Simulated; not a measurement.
## CsSnBr3 (model cell, started as cubic perovskite with Sn in the octahedra), mode at q = (-0.5, -0.5, -0.5) of 28.7i cm⁻¹, pattern of space group no. 140: energy from the parent against largest atomic shift, fitted and tested on a withheld row

System: CsSnBr3 (model cell, started as cubic perovskite with Sn in the octahedra), mode at q = (-0.5, -0.5, -0.5) of 28.7i cm⁻¹, pattern of space group no. 140, 2 Cs, 2 Sn and 6 Br in the cell. Cell as run: a = 8.011, b = 8.011, c = 8.011 Å, angles 90.0, 60.0, 60.0°, 10 atoms. From the study “CsSnBr3 (model cell, started as cubic perovskite with Sn in the octahedra): following an unstable mode”.

Method: DFT LDA, scalar-relativistic, plane waves, PAW; PAW set soft_1. Settings shared by all rows: cutoff 420 eV, 6×6×6 k-mesh, Methfessel-Paxton occupations, smearing width 0.2 eV. Of the 4 patterns followed to their end from this parent, this one ends 0.198 meV/atom above the lowest, P4/mbm. Another end point lies within 1 meV/atom; how such a difference moves with mesh and cutoff was not tested. Each path keeps the symmetry of its pattern, so a lower phase may lie along a pattern not tried. An optical mode within 15 cm⁻¹ of zero is at the mercy of small errors in the force constants, and even its sign is uncertain. Spin-orbit coupling is left out, which can matter for the heavy elements here. The starting cell was built on a prototype and not taken from a measurement, so the phase need not exist.

Computed values, one withheld:

```
largest atomic shift (Å)  energy from the parent (meV/atom)
                       0                              0.000
                    0.04                                  ?
                    0.08                             -0.282
                    0.14                             -0.841
                    0.22                             -1.962
                    0.32                             -3.700
                    0.45                             -5.691
                     0.6                             -5.639
```

**Question.** What energy from the parent should the row at largest atomic shift = 0.04 Å hold? Fit a suitable law to the other rows.

**Law.** Measured from the parent, where it is zero, the energy is expanded in even powers of the amplitude, as for a mode whose two signs are alike. In symbols, E = c2 u² + c4 u⁴ + c6 u⁶, with energy from the parent in meV/atom.

**Fit.** Least squares on 6 rows gives c2 = -44.4768, c4 = 81.9267 and c6 = -5.25301.

| largest atomic shift (Å) | computed | fit | computed − fit |
| --- | --- | --- | --- |
| 0.08 | -0.282 | -0.2813 | -0.0007 |
| 0.14 | -0.841 | -0.8403 | -0.0007 |
| 0.22 | -1.962 | -1.9614 | -0.0006 |
| 0.32 | -3.700 | -3.7010 | 0.0010 |
| 0.45 | -5.691 | -5.6907 | -0.0003 |
| 0.6 | -5.639 | -5.6390 | 0.0000 |

The quadratic term is negative, so the parent is unstable along this mode; the fit's minimum lies at u = 0.528 Å, 6.15 meV/atom down.

**Prediction.** At largest atomic shift = 0.04 Å the law predicts -0.0710 meV/atom. The computed value is -0.071 meV/atom, within one unit of its last digit of the prediction. The row lies between zero, where the law vanishes, and the first fitted row, so this is an interpolation. The miss is of the size of the rounding of the printed values.

Wall times in the study that this comes from, which may hold more runs than are used here (LDA, CsSnBr3, cutoff 420 eV), all on 4 threads of Intel Xeon Platinum 8488C (Sapphire Rapids), shared host:

| run | atoms | k-mesh | q-mesh | runs | wall time |
| --- | --- | --- | --- | --- | --- |
| SCF | 5 | 4×4×4 | – | 1 | 1.8 s |
| cell relaxation | 5 | 6×6×6 | – | 3 | 2.5 to 6.6 s each |
| DFPT phonons | 5 | 6×6×6 | – | 1 | 25 s |
| DFPT phonons | 5 | 6×6×6 | 2×2×2 | 1 | 2 min |
| SCF | 10 | 6×6×6 | – | 16 | 3.8 to 9.1 s each |
| cell relaxation | 10 | 6×6×6 | – | 2 | 19 to 80 s each |
| DFPT phonons | 10 | 6×6×6 | – | 1 | 4 min |

[Logs are printed without paths, hosts, clocks, repeated set-up lines and the standing remarks that a program may print on its own settings, such as how far it seeks lower states.]

[Hosts, paths, dates, database ids (printed as entryN), source tags and the programs' standing remarks are cut or masked in the printed files.]
